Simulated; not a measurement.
## WS2/WSe2 (heterobilayer): band gap by G0W0 on PBE

Aim: the quasiparticle gap of WS2/WSe2 (heterobilayer), starting from PBE.

Calculated with an electronic-structure code; PBE, then G0W0 on it, plane waves, PAW.

## (1) The starting structure

The cell holds 6 atoms: 2 W, 2 S and 2 Se. Its edges and angles: a = 3.252 Å, b = 3.252 Å, c = 46.300 Å, α = 90.0°, β = 90.0°, γ = 120.0°. Regions: layer 1 (WS2), 3 atoms (1 W and 2 S); layer 2 (WSe2), 3 atoms (1 W and 2 Se). Vacuum lies along c.

The start is a generated structure, not a measured one. At the settings of the band run the largest force is still 0.12 eV/Å. Spin-orbit coupling is left out unless a step names it. The default PAW set here is soft_2. Its files were made with PBE. The Coulomb interaction is cut off across the vacuum.

## (2) Relaxation

A relaxation at this level of theory: leftover forces would pass straight into the levels.

This step: DFT, PBE-D3(BJ), plane waves, PAW.

Contents of input.yaml:

```yaml
crystal:
  lattice:
    - [3.2525, 0.0, 0.0]
    - [-1.62625, 2.8167476258, 0.0]
    - [0.0, 0.0, 46.3]
  atoms:
    - { symbol: W, position: [0.3333333333, 0.6666666667, 0.4309935205] }
    - { symbol: S, position: [0.6666666667, 0.3333333333, 0.4649028078] }
    - { symbol: S, position: [0.6666666667, 0.3333333333, 0.3970842333] }
    - { symbol: W, position: [0.6666666667, 0.3333333333, 0.5668466523] }
    - { symbol: Se, position: [0.0, 0.0, 0.6029157667] }
    - { symbol: Se, position: [0.0, 0.0, 0.5307775378] }
  periodic: [true, true, false]
kpoints:
  mp_grid: { grid: [9, 9, 1] }
hamiltonian:
  xc: pbe
  dispersion: d3bj
scf:
  occupations: { method: fermi_dirac, width: 0.02 }
relax:
  f_tol: 0.01
  max_steps: 100
  cell: {}
```

On the command line:

```console
$ dft run input.yaml --threads 3 --pin off --max-ram 92160MiB --backend cuda --events-out ev --progress --plain --runs-dir out --devices 1 --max-vram 13GiB  # rebuilt from the run's record
```

Numbers of over 12 decimals in the logs are rounded to 6 here.

The log of the run:

```text
GPUs: using 1 of 1 available (devices: 1).
Engine: dft, x86_64-unknown-linux-gnu
Pseudopotentials: kind: paw
Pseudopotential: W, paw, valence charge 14, recommended cutoff 420 eV (normal), W.paw
Pseudopotential: S, paw, valence charge 6, recommended cutoff 420 eV (normal), S.paw
Pseudopotential: Se, paw, valence charge 16, recommended cutoff 420 eV (normal), Se.paw
Functional definition: PBE
  parameter kappa = 0.804
  parameter beta = 0.066725
  exchange = pbe_x(kappa = kappa, mu = beta*pi^2/3)
  correlation = pbe_c(beta = beta)
device memory: the entry about to start is reckoned to put 4.6 GiB on a device that reports 44.1 GiB free (of which the cap on the GPU budget leaves the run 13.0 GiB)
GPU FFT provider: cuFFT
GPU libraries: cuBLAS 13.8.2, cuFFT 12.4.0, cuSOLVER 12.3.4
Crystal: 6 atoms, lattice volume = 424.176 Å³
Basis set: ecut = 420 eV, 8435 PW (Γ), exchange–correlation on 48×48×640 points (8 copies of the dense FFT grid, shifted against one another)
Bands: 44, of which v1, the nominal top of the filled ones, is band 36 counted from 1 (35 counted from 0)
Symmetry: 6 space group operations
Space group: P3m1 (ITA 156), of the structure as read, at distance tolerance 7.5e-5 Å
k-points: 12 of 81 (time reversal used)
Non-local potential: W, projectors of the file, l = 0: 3, l = 1: 2, l = 2: 2, l = 3: 1
Non-local potential: S, projectors of the file, l = 0: 2, l = 1: 2, l = 2: 2
Non-local potential: Se, projectors of the file, l = 0: 2, l = 1: 2, l = 2: 3, l = 3: 1
PAW form: soft (Blöchl's): semilocal exchange-correlation on the pseudo side does not see the compensation charge
PAW one-centre angular grid: W, 590 points (default); XC on 64 Gauss nodes
PAW one-centre angular grid: S, 110 points (default); XC on 64 Gauss nodes
PAW one-centre angular grid: Se, 590 points (default); XC on 64 Gauss nodes
Initial density: superposition of atomic densities (neutral atoms: chi_scale 0, normalization atom), corrected by the library's trained network
Initial wavefunctions: pseudopotential atomic-orbital guess
GPU buffer pool allocated for 184320 grid points (all kernels)
GPU transforms: local potential and band sums: pruned to the plane-wave sphere, on 24×24×320
Functional: x = pbe(κ = 0.804, μ = 0.219515), c = pbe(β = 0.066725)
SCF iter   1: F=—  HF=-33518.195862 eV  |F-HF|=—  |Δ(HF+E_count)|=         —  Δρ=2.56e-3  dr2=3.77e-2  ethr=1.77e-3  ⟨swp⟩=14.4  Hψ=3334  notcnv=0  defer=1
preconditioner: auto → Resta (q_TF=auto, 2.030 Å⁻¹)  ε∞=2.6  [insulator: Δε(μ)=1.013 eV  Ē_g=8.466 eV  σ=0.020 eV  W_gap=1.00  n_scr=28 (ndim 8)  ℏωp=10.8 eV  f_vac=0.716  D(μ)=0.00/eV (n_scr^D=0)  ε∞_Penn≈2.6  vacuum switching on, ρ_ref=5.2e-3 e/Å³]
SCF iter   2: F=—  HF=-33518.208122 eV  |F-HF|=—  |Δ(HF+E_count)|=   1.23e-2  Δρ=1.66e-3  dr2=5.08e-2  ethr=5.24e-5  ⟨swp⟩=4.4  Hψ=1413  notcnv=0  defer=18
SCF iter   3: F=—  HF=-33518.206202 eV  |F-HF|=—  |Δ(HF+E_count)|=   1.92e-3  Δρ=1.02e-3  dr2=5.09e-3  ethr=5.24e-5  ⟨swp⟩=3.8  Hψ=854  notcnv=0  defer=18
SCF iter   4: F=—  HF=-33518.208669 eV  |F-HF|=—  |Δ(HF+E_count)|=   2.47e-3  Δρ=4.87e-4  dr2=2.65e-3  ethr=7.06e-6  ⟨swp⟩=3.2  Hψ=1004  notcnv=0  defer=18
SCF iter   5: F=—  HF=-33518.208693 eV  |F-HF|=—  |Δ(HF+E_count)|=   2.39e-5  Δρ=1.04e-4  dr2=5.65e-5  ethr=3.68e-6  ⟨swp⟩=2.2  Hψ=670  notcnv=0  defer=18
SCF iter   6: F=—  HF=-33518.208798 eV  |F-HF|=—  |Δ(HF+E_count)|=   1.04e-4  Δρ=5.83e-5  dr2=4.11e-5  ethr=7.85e-8  ⟨swp⟩=3.2  Hψ=1112  notcnv=0  defer=18
SCF iter   7: F=—  HF=-33518.208798 eV  |F-HF|=—  |Δ(HF+E_count)|=   7.33e-7  Δρ=2.25e-5  dr2=4.19e-6  ethr=5.71e-8  ⟨swp⟩=2.9  Hψ=724  notcnv=0  defer=18
SCF iter   8: F=—  HF=-33518.208800 eV  |F-HF|=—  |Δ(HF+E_count)|=   1.47e-6  Δρ=7.02e-6  dr2=2.88e-7  ethr=5.82e-9  ⟨swp⟩=3.5  Hψ=1051  notcnv=0  defer=18
SCF iter   9: F=—  HF=-33518.208800 eV  |F-HF|=—  |Δ(HF+E_count)|=   3.53e-7  Δρ=3.77e-6  dr2=1.81e-7  ethr=1.39e-10  ⟨swp⟩=7.8  Hψ=2529  notcnv=0
SCF iter  10: F=-33518.208800 eV  HF=-33518.208800 eV  |F-HF|=2.96e-8  |Δ(HF+E_count)|=   7.45e-8  Δρ=2.12e-6  dr2=5.61e-8  ethr=1.39e-10  ⟨swp⟩=4.8  Hψ=2362  notcnv=0
SCF 1 converged in 10 iterations: F = -33518.208800 eV  dr2 = 5.61e-8
  greatest PAW one-centre occupation: 1.000 electrons in one spin orbital (limit 2), on the Se atom at site 5 (counted from 0), in its partial waves of l = 2
relax step   1: F+E_penalty+E_count = -33518.20880013 eV  Δ(F+E_penalty+E_count) = +0.000e0 eV  max|allowed force component| = 4.974e-1 eV/Å  Δτ_max = 0.0000 Å  P = -3.318 N/m  Ω = 424.176 Å³  fix = [c, alpha, beta]  reactions: c -0.000 N/m  (10 SCF iters, dr2 threshold 1.00e-7 eV, accepted)
[...]
relax step   2: F+E_penalty+E_count = -33518.20342980 eV  Δ(F+E_penalty+E_count) = +5.370e-3 eV  max|allowed force component| = 7.707e-1 eV/Å  Δτ_max = 0.1941 Å  P = +2.054 N/m  Ω = 407.842 Å³  energy of the carried Pulay correction = +7.801e-4 eV  fix = [c, alpha, beta]  (10 SCF iters, dr2 threshold 6.00e-7 eV, rejected (line search))
[...]
relax step   3: F+E_penalty+E_count = -33518.25501170 eV  Δ(F+E_penalty+E_count) = -4.621e-2 eV  max|allowed force component| = 1.176e-1 eV/Å  Δτ_max = 0.0591 Å  P = -0.390 N/m  Ω = 415.610 Å³  energy of the carried Pulay correction = +4.053e-4 eV  fix = [c, alpha, beta]  reactions: c -0.000 N/m  (17 SCF iters, accepted)
[...]
relax step   4: F+E_penalty+E_count = -33518.25636580 eV  Δ(F+E_penalty+E_count) = -1.354e-3 eV  max|allowed force component| = 8.039e-2 eV/Å  Δτ_max = 0.0135 Å  P = -0.272 N/m  Ω = 415.547 Å³  energy of the carried Pulay correction = +4.083e-4 eV  fix = [c, alpha, beta]  reactions: c -0.000 N/m  (8 SCF iters, dr2 threshold 6.00e-7 eV, accepted)
[...]
relax step   5: F+E_penalty+E_count = -33518.25824497 eV  Δ(F+E_penalty+E_count) = -1.879e-3 eV  max|allowed force component| = 9.728e-3 eV/Å  Δτ_max = 0.0538 Å  P = +0.028 N/m  Ω = 415.405 Å³  energy of the carried Pulay correction = +4.151e-4 eV  fix = [c, alpha, beta]  reactions: c +0.000 N/m  (9 SCF iters, dr2 threshold 4.04e-7 eV, accepted)
[...]
relax step   6: F+E_penalty+E_count = -33518.25783025 eV  Δ(F+E_penalty+E_count) = +4.147e-4 eV  max|allowed force component| = 9.529e-3 eV/Å  Δτ_max = 0.0000 Å  P = +0.028 N/m  Ω = 415.405 Å³  fix = [c, alpha, beta]  reactions: c +0.000 N/m  stress off target by 2.79e-2 N/m on what of the cell is left free  SCF on the basis re-selected at this cell (its energy is not comparable with the rows above)  (9 SCF iters)
basis re-selected at this cell: Δ(F+E_penalty+E_count) = +4.147e-4 eV, ΔP = +0.000 N/m vs the last step (what re-selecting the basis moved, of the pressure what is left beyond the Pulay correction that the steps carried, after the strain that the cell walked since its last selection, with what the two solves' SCF thresholds leave and, on support functions, any second-order correction that the steps lacked; it is no m [...]
SCF converged after 9 iterations
Free energy (F): -33518.257830 eV
Harris-Foulkes:  -33518.257830 eV  (|F-HF|=0.00e0)
Internal energy: -33518.257830 eV  (E = F + TS)
E sigma→0 (E₀):  -33518.257830 eV
Fermi energy:    -4.545401 eV
--- Per-component energies (eV) ---
  E_band       = -2279.180880
  E_kinetic    = 1356.209314
  E_local      = -415780.529609  (includes V_loc(G=0)·N_el)
  E_nonlocal   = -1132.660023
  E_hartree    = 206976.344876
  E_xc         = -938.880420
  E_vxc        = -852.067008  (∫ρ·V_xc dr)
  E_paw        = -22148.552900  (= ΣΔE_a)
  E_vpaw       = 177.177626  (= ΣTr[D̂ρ^β])
  E_aug_tail   = -0.001319  (compensation charges beyond the density's cutoff)
  E_ewald      = 198152.145621
  E_disp       = -2.333370  (pairwise vdW)
  E_smearing   = -0.000000  (= −TS)
  E_closure    = -0.000000  (closes the sum)
  Σ components = -33518.257830   (vs F -33518.257830, Δ=0.00e0)
--- Forces (eV/Å), atoms counted from 1 ---
  atom   1  W     -0.00000000     0.00000000     0.00455508
  atom   2  S      0.00000000     0.00000000    -0.00470792
  atom   3  S      0.00000000    -0.00000000    -0.00888675
  atom   4  W      0.00000000     0.00000000     0.00775209
  atom   5  Se     0.00000000     0.00000000    -0.00824145
  atom   6  Se     0.00000000     0.00000000     0.00952853
  max |Σ_I F_I| component: 4.14e-7 eV/Å
--- 2D stress c σ (N/m, compression-positive) ---
        0.027881       0.000000       0.000000
        0.000000       0.027881       0.000000
        0.000000       0.000000       0.000000
  P = ½ c Tr σ = 0.0279 N/m
--- Band table (eV; the first three rows and the last of 12) ---
  k-point 0: bands = [... 32 lower, -6.0506, -6.0506, -5.8583, -5.0492, -2.8993, -2.8993, -2.6965, -2.6965, ... 4 higher]
  k-point 1: bands = [... 32 lower, -6.3773, -6.1663, -5.8798, -5.3308, -3.0330, -2.9604, -2.8706, -2.5488, ... 4 higher]
  k-point 2: bands = [... 32 lower, -6.6620, -6.5371, -6.2757, -6.0104, -3.4468, -3.1574, -3.0283, -2.6430, ... 4 higher]
  k-point 11: bands = [... 32 lower, -7.8744, -7.6749, -5.6904, -5.0814, -4.0345, -3.1135, -2.5171, -2.3530, ... 4 higher]
--- Relaxed structure (5 steps of the walk, 4 accepted, 1 SCFs on fresh bases) ---
  F+E_penalty+E_count = -33518.25783025 eV   max|allowed force component| = 9.529e-3 eV/Å   (the final SCF, on the basis selected at the relaxed cell)
  cell:  # Å, volume = 415.4051 Å³
    - [3.218697, 0, 0]
    - [-1.609349, 2.787473, 0]
    - [0, 0, 46.3]
  atoms:
    - { symbol: W, position: [0.333333, 0.666667, 0.432039] }
    - { symbol: S, position: [0.666667, 0.333333, 0.465554] }
    - { symbol: S, position: [0.666667, 0.333333, 0.398458] }
    - { symbol: W, position: [0.666667, 0.333333, 0.565809] }
    - { symbol: Se, position: [-3.102602605911355e-17, -1.2335811382928866e-17, 0.602739] }
    - { symbol: Se, position: [-3.2794636056085536e-17, -1.2335811382928866e-17, 0.528922] }
```

Run time: 17 s. Hardware: 1 × NVIDIA H100 80GB HBM3 (shared by 6 runs) with 3 threads of AMD EPYC 7R13 (Zen 3), shared host; peak memory 1.1 GiB.

The steps of the relaxation:

| step | energy less that of the first step (eV) | largest force component (eV/Å) | volume (Å³) |
| --- | --- | --- | --- |
| 1 | 0.0000 | 0.4974 | 424.18 |
| 2 | 0.0054 | 0.7707 | 407.84 |
| 3 | -0.0462 | 0.1176 | 415.61 |
| 4 | -0.0476 | 0.0804 | 415.55 |
| 5 | -0.0494 | 0.0097 | 415.41 |
| 6* | -0.0490 | 0.0095 | 415.41 |

Relaxation steps marked * repeat the geometry before them on a plane-wave basis chosen anew for their cell, so energy and pressure can jump there. Relaxation step 2 was tried and not accepted.

Forces are held to the 6 operations that the run works with; a distortion that breaks them can't arise in this run.

| cell as run | before | after | change |
| --- | --- | --- | --- |
| a (Å) | 3.252 | 3.219 | -1.0 % |
| b (Å) | 3.252 | 3.219 | -1.0 % |

The atoms that moved most (Å, along periodic axes as changes of fractional coordinates times the final cell, across vacuum about the mean position):

```
atom     dx     dy      dz  length
 Se6  0.000  0.000  -0.086   0.086
  S3  0.000  0.000   0.064   0.064
  W1  0.000  0.000   0.048   0.048
  W4  0.000  0.000  -0.048   0.048
  S2  0.000  0.000   0.030   0.030
 Se5  0.000  0.000  -0.008   0.008
```

The relaxed structure:

```xyz
6
Lattice="3.2187 0.0000 0.0000 -1.6093 2.7875 0.0000 0.0000 0.0000 46.3000" Properties=species:S:1:pos:R:3
W     0.0000    1.8583   20.0034
S     1.6093    0.9292   21.5551
S     1.6093    0.9292   18.4486
W     1.6093    0.9292   26.1969
Se    0.0000    0.0000   27.9068
Se    0.0000    0.0000   24.4891
```

## (3) The PBE band structure

The cheap functional maps the bands first; the places of the edges decide which points the dearer methods must see.

This step: DFT, PBE, plane waves, PAW.

The cell differs from the one that the last finished run ended in (c 46.300 → 42.100 Å).

Contents of input.yaml:

```yaml
crystal:
  lattice:
    - [3.2186971181, 0.0, 0.0]
    - [-1.6093485591, 2.7874734714, 0.0]
    - [0.0, 0.0, 42.1]
  atoms:
    - { symbol: W, position: [0.3333333333, 0.6666666667, 0.424600387] }
    - { symbol: S, position: [0.6666666667, 0.3333333333, 0.4614592014] }
    - { symbol: S, position: [0.6666666667, 0.3333333333, 0.3876700967] }
    - { symbol: W, position: [0.6666666667, 0.3333333333, 0.571715632] }
    - { symbol: Se, position: [0.0, 0.0, 0.6123299033] }
    - { symbol: Se, position: [0.0, 0.0, 0.5311489158] }
  periodic: [true, true, false]
kpoints:
  mp_grid: { grid: [9, 9, 1] }
  band_path:
    path:
      - [0, 0, 0]
      - [0.5, 0, 0]
      - [0.3333333333333, 0.3333333333333, 0]
      - [0, 0, 0]
    npoints: 10
hamiltonian:
  xc: pbe
scf:
  occupations: { method: fermi_dirac, width: 0.02 }
  n_extra_bands: 6
output:
  eigenvalues: true
  forces: true
  stress: true
  write_density: true
  write_potential: true
  elf: true
  volumetric_format: npy
```

The log of the run:

```text
[...]
GPUs: using 1 of 1 available (devices: 1).
[...]
GPU FFT provider: cuFFT
GPU libraries: cuBLAS 13.8.2, cuFFT 12.4.0, cuSOLVER 12.3.4
Crystal: 6 atoms, lattice volume = 377.723 Å³
Basis set: ecut = 420 eV, 7497 PW (Γ), exchange–correlation on 48×48×576 points (8 copies of the dense FFT grid, shifted against one another)
Bands: 42, of which v1, the nominal top of the filled ones, is band 36 counted from 1 (35 counted from 0)
Symmetry: 6 space group operations
[...]
k-points: 12 of 81 (time reversal used)
[...]
GPU buffer pool allocated for 165888 grid points (all kernels)
[...]
SCF iter   1: F=—  HF=-33515.912907 eV  |F-HF|=—  |Δ(HF+E_count)|=         —  Δρ=2.83e-3  dr2=5.25e-2  ethr=1.77e-3  ⟨swp⟩=13.9  Hψ=3064  notcnv=0
[...]
SCF iter  10: F=-33515.924462 eV  HF=-33515.924462 eV  |F-HF|=3.22e-8  |Δ(HF+E_count)|=   5.08e-8  Δρ=1.88e-6  dr2=2.37e-8  ethr=1.39e-10  ⟨swp⟩=24.8  Hψ=6100  notcnv=0
SCF 1 converged in 10 iterations: F = -33515.924462 eV  dr2 = 2.37e-8
[...]
NSCF: frozen V_eff on 31 k-points
WARN: The output density's exchange-correlation potential varies sharply where the density is thin. Do not read a vacuum level from v_tot or v_xc, or from such a field of the output density. On a cell that repeats whose density bears no net charge and no dipole along the vacuum's axis use v_es (v_loc + v_h of the components); under efield.dipole_correction with no amplitude use v_es + v_field, which holds any externa [...]
SCF converged after 10 iterations
Free energy (F): -33515.924462 eV
[...]
Internal energy: -33515.924462 eV  (E = F + TS)
E sigma→0 (E₀):  -33515.924462 eV
Fermi energy:    -4.545848 eV
[...]
--- Forces (eV/Å), atoms counted from 1 ---
  atom   1  W     -0.00000000    -0.00000000    -0.08830372
  atom   2  S      0.00000000     0.00000000    -0.02901037
  atom   3  S      0.00000000     0.00000000    -0.12102966
  atom   4  W     -0.00000000    -0.00000000     0.08461650
  atom   5  Se     0.00000000    -0.00000000     0.12397924
  atom   6  Se     0.00000000     0.00000000     0.02973568
  max |Σ_I F_I| component: 1.23e-5 eV/Å
--- 2D stress c σ (N/m, compression-positive) ---
        4.345633      -0.000000       0.000000
       -0.000000       4.345633       0.000000
        0.000000       0.000000       0.000000
  P = ½ c Tr σ = 4.3456 N/m
--- Band table (eV; the first three rows and the last of 12) ---
  k-point 0: bands = [... 32 lower, -6.0511, -6.0511, -5.8587, -5.0497, -2.8998, -2.8998, -2.6970, -2.6970, ... 2 higher]
  k-point 1: bands = [... 32 lower, -6.3778, -6.1667, -5.8802, -5.3312, -3.0334, -2.9609, -2.8710, -2.5493, ... 2 higher]
  k-point 2: bands = [... 32 lower, -6.6625, -6.5376, -6.2761, -6.0108, -3.4473, -3.1579, -3.0287, -2.6434, ... 2 higher]
  k-point 11: bands = [... 32 lower, -7.8749, -7.6753, -5.6908, -5.0818, -4.0349, -3.1139, -2.5175, -2.3534, ... 2 higher]
```

Run time: 10 s. Hardware: 1 × NVIDIA H100 80GB HBM3 (shared by 6 runs) with 3 threads; peak memory 1.1 GiB.

In the SCF lines HF is the Harris–Foulkes energy and dr2 the Hartree energy of the density residual, in eV; the loop may stop once dr2 is under the threshold and the program's other checks hold. Hψ counts applications of the Hamiltonian.

Numbers from this step:

```yaml
filled_bands: 36
gap: 1.015 eV
valence_top_at: Γ
conduction_bottom_at: K
least_direct_gap: 1.047 eV
cell_height: 42.1 Å
thickness_between_outer_atoms: 9.458 Å
ionisation_potential_top_face: 4.959 eV
electron_affinity_top_face: 3.944 eV
```

The gap is indirect, with the least direct gap 0.03 eV higher.

The electronic bands at the labelled points (eV, zero at the top of the highest nominally filled band):

```
  point  band 33  band 34  band 35  band 36  band 37  band 38  band 39  band 40
      Γ    -1.00    -1.00    -0.81     0.00     2.15     2.15     2.35     2.35
halfway    -1.76    -1.40    -1.35    -1.11     1.59     1.85     2.04     2.51
      M    -2.03    -1.52    -1.12    -0.72     2.06     2.53     2.74     2.77
halfway    -2.63    -2.41    -1.07    -0.39     1.74     2.41     2.80     3.05
      K    -2.83    -2.63    -0.64    -0.03     1.01     1.94     2.53     2.70
halfway    -1.89    -1.47    -1.40    -0.80     1.32     1.65     2.13     2.32
      Γ    -1.00    -1.00    -0.81     0.00     2.15     2.15     2.35     2.35
```

Valence density in the ca plane at fractional y = 0.333, with atoms of S and W within 0.2 Å of it. It is the smooth field of the valence electrons, not physical close to the nuclei.

Values in e/Å³, 5 rows by 16 columns, each cell a mean:
```
0.0 0.0 0.0 0.0 0.0 0.0 0.3 0.9 0.5 0.5 0.9 0.4 0.1 0.3 1.2 2.4
0.0 0.0 0.0 0.0 0.0 0.0 0.6 0.7 0.6 0.6 0.7 0.7 0.1 0.2 2.6 4.4
0.0 0.0 0.0 0.0 0.0 0.0 0.4 0.9 0.5 0.5 0.9 0.4 0.1 0.2 1.2 2.5
0.0 0.0 0.0 0.0 0.0 0.0 0.1 0.3 0.5 0.5 0.3 0.1 0.2 0.5 0.4 0.4
0.0 0.0 0.0 0.0 0.0 0.0 0.1 0.3 0.5 0.5 0.3 0.1 0.2 0.5 0.4 0.3
```
Columns run along c (16.0 Å, from fractional 0.22 to 0.60 of the cell), rows up along a (3.2 Å). Atoms in or near the plane, at fractional coordinates: S at (0.46, 0.67), S at (0.39, 0.67), W at (0.57, 0.67).

Electrostatic potential energy in the ca plane at fractional y = 0.333, with atoms of S and W within 0.2 Å of it. With pseudopotentials it is smooth inside the atoms' cores, unlike the true potential.

Values in eV, 5 rows by 16 columns, each cell a mean:
```
  0   0  -4 -29 -14  -9 -27 -14  -1  -4 -17 -40 -13  -4  -1   0
  0   0  -8 -39 -23  -8 -38 -26  -1  -2 -27 -48 -20  -2  -1   0
  0   0  -4 -30 -15  -9 -29 -15  -1  -4 -17 -41 -13  -3  -1   0
  0   0  -1  -5 -11 -18  -6  -2  -2 -12  -8  -9  -9 -10  -1   0
  0   0  -1  -4 -11 -18  -6  -2  -2 -12  -8  -8  -9 -11  -1   0
```
Columns run along c (16.0 Å, from fractional 0.31 to 0.69 of the cell; values clipped at the 3rd and 97th percentile), rows up along a (3.2 Å). Atoms in or near the plane, at fractional coordinates: S at (0.46, 0.67), S at (0.39, 0.67), W at (0.57, 0.67).

[end of part 1 of 2]

[Paths, hosts, dates, memory and timing lines, banners, echoed tables and standing remarks are left out of the program output.]

[Logs are printed without paths, hosts, clocks, repeated set-up lines and the standing remarks that a program may print on its own settings, such as how far it seeks lower states.]

[Runs of the session that timed out or met a known fault of the program may be left out.]

[Cells called generated may have been cut or substituted from an entry of the Crystallography Open Database or the Materials Project.]

[Hosts, paths, dates, database ids (printed as entryN), source tags and the programs' standing remarks are cut or masked in the printed files.]
